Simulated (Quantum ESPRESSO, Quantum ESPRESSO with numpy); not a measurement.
# SiC (3C polytype, cell built by hand): Seebeck coefficient, 900 K against p-type doping, fitted and tested on a withheld row

System: SiC (3C polytype, cell built by hand), 1 Si and 1 C in the cell, space group F-43m. Cell as run: a = 3.080, b = 3.080, c = 3.080 Å, angles 60.0, 60.0, 60.0°, 2 atoms. From the study “Band extrema and thermoelectric coefficients of SiC (3C polytype, cell built by hand)”.

Method: DFT PBEsol, scalar-relativistic, plane waves, GBRV ultrasoft pseudopotentials (Quantum ESPRESSO 7.5). Settings shared by all rows: cutoff 45 Ry. Semilocal functionals usually give gaps that are too small, and light masses that are too light along with them. Without spin–orbit coupling the valence top is threefold; the coupling would split off one band and change the heavy-hole masses. The cell was built by hand with ideal stacking and relaxed free-standing, without a substrate.

Mean of the diagonal.

Results; the value marked ? is withheld:

| p-type doping (cm⁻³) | Seebeck coefficient, 900 K (μV/K) |
| --- | --- |
| 1.000e17 | 259.2 |
| 1.000e18 | 739.9 |
| 3.000e18 | 664.2 |
| 1.000e19 | 562.7 |
| 3.000e19 | ? |
| 1.000e20 | 365.5 |
| 3.000e20 | 272.9 |
| 1.000e21 | 176.8 |

Q: What Seebeck coefficient, 900 K should the row at p-type doping = 3.000e19 cm⁻³ hold? Fit a suitable law to the other rows.

**Law.** For a non-degenerate semiconductor the Seebeck coefficient moves by (k/e) ln 10 = 198 μV/K for each decade of carriers, a straight line in log10 n. Only rows with |S| over 200 μV/K (a picked bound, near the onset of degeneracy) and past any maximum of |S| are used. In symbols, S = c0 + c1 log10 n, with Seebeck coefficient, 900 K in μV/K.

**Fit.** Least squares on 4 rows: the means are 19.4885 for log10 n and 466.325 for the value; the sums about the means are Sxx = 2.50053 and Sxy = -490.002. So c1 = Sxy/Sxx = -195.959 and c0 = 466.325 − c1 × 19.4885 = 4285.28.

| p-type doping (cm⁻³) | log10 n | computed | fit | computed − fit |
| --- | --- | --- | --- | --- |
| 3.000e18 | 18.477 | 664.2 | 664.55 | -0.35 |
| 1.000e19 | 19 | 562.7 | 562.06 | 0.64 |
| 1.000e20 | 20 | 365.5 | 366.10 | -0.60 |
| 3.000e20 | 20.477 | 272.9 | 272.63 | 0.27 |

The slope is -196 μV/K a decade, 99 % of the non-degenerate 198.

**Prediction.** At p-type doping = 3.000e19 cm⁻³, log10 n = 19.477, so the law predicts 468.59 μV/K. The computed value is 468.5 μV/K, 0.09 below the prediction (under 0.1 % of it). The row lies between fitted rows, so this is an interpolation. The miss is smaller than the rms residual of the fit, 0.49.

Wall times in the study that this comes from, which may hold more runs than are used here (Quantum ESPRESSO's pw.x, PBEsol, SiC, 2 atoms, cutoff 45 Ry), all on 4 MPI ranks of Arm Neoverse V2, shared host:

| run | k-mesh | dense mesh | runs | wall time |
| --- | --- | --- | --- | --- |
| SCF | 8×8×8 | – | 1 | 1.4 s |
| cell relaxation | 10×10×10 | – | 1 | 4.6 s |
| SCF | 10×10×10 | – | 1 | 2 s |
| states at fixed density | 18×18×18 | 18×18×18 | 1 | 4.2 s |
| bands at fixed density | – | – | 2 | 1.8 to 3 s each |

Each time is that of one step. Some steps read the files of earlier runs, which need not all be listed here.

[Hosts, paths, dates, database ids (printed as entryN), source tags and the programs' standing remarks are cut or masked in the printed files.]
